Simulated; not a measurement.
Computed results, one entry a study.

**5-layer 2H-MoS2 (2H stacking) in a perpendicular field**

The cell holds 15 atoms: 10 S and 5 Mo. Its edges and angles: a = 3.150 Å, b = 3.150 Å, c = 45.334 Å, α = 90.0°, β = 90.0°, γ = 120.0°. Regions: layer 1: 2H-MoS2, 3 atoms (2 S and 1 Mo); layer 2: 2H-MoS2, 3 atoms (2 S and 1 Mo); layer 3: 2H-MoS2, 3 atoms (2 S and 1 Mo); layer 4: 2H-MoS2, 3 atoms (2 S and 1 Mo); layer 5: 2H-MoS2, 3 atoms (2 S and 1 Mo). Vacuum lies along c.

```
method                                     : plane-wave DFT, PBE-D3(BJ), built-in PAW (and 1 further level or step)
program                                    : unnamed code
settings of one run                        : cutoff 420 eV, 18×18×1 k-mesh, Fermi-Dirac occupations, smearing width 0.02585 eV, 5 layers, stack 5-layer 2H-MoS2 (2H stacking), PAW set soft 2
cost                                       : 6 runs, 15 min in all on 4 threads of Arm Neoverse V1, shared host (the runs of this entry)
notes                                      : The program’s warnings: xc potential rough in thin density. Semilocal functionals give gaps that are too small, and excitons are not included. Spin-orbit coupling is left out, which matters for the bands of elements this heavy.
gap without field                          : 0.874 eV
ionisation energy, upper face              : 5.23 eV
electron affinity, upper face              : 4.36 eV
equivalent conductor thickness, atoms held : 25.9 Å
```

The induced dipole equals that of a perfect conductor 25.92 Å thick, while the outer atoms lie 27.33 Å apart; an out-of-plane ε follows only once a thickness t is chosen, by 1 − 1/ε = 25.92 Å / t. The gap goes from 0.87 eV to 0.34 eV at 0.3 V/Å.

[Logs are printed without paths, hosts, clocks, repeated set-up lines and the standing remarks that a program may print on its own settings, such as how far it seeks lower states.]

[Hosts, paths, dates, database ids (printed as entryN), source tags and the programs' standing remarks are cut or masked in the printed files.]

[Maps of the electrostatic potential energy from the program leave out the sawtooth potential of an applied field or a dipole correction, so their vacuum need not be flat; planar profiles and work functions include it.]
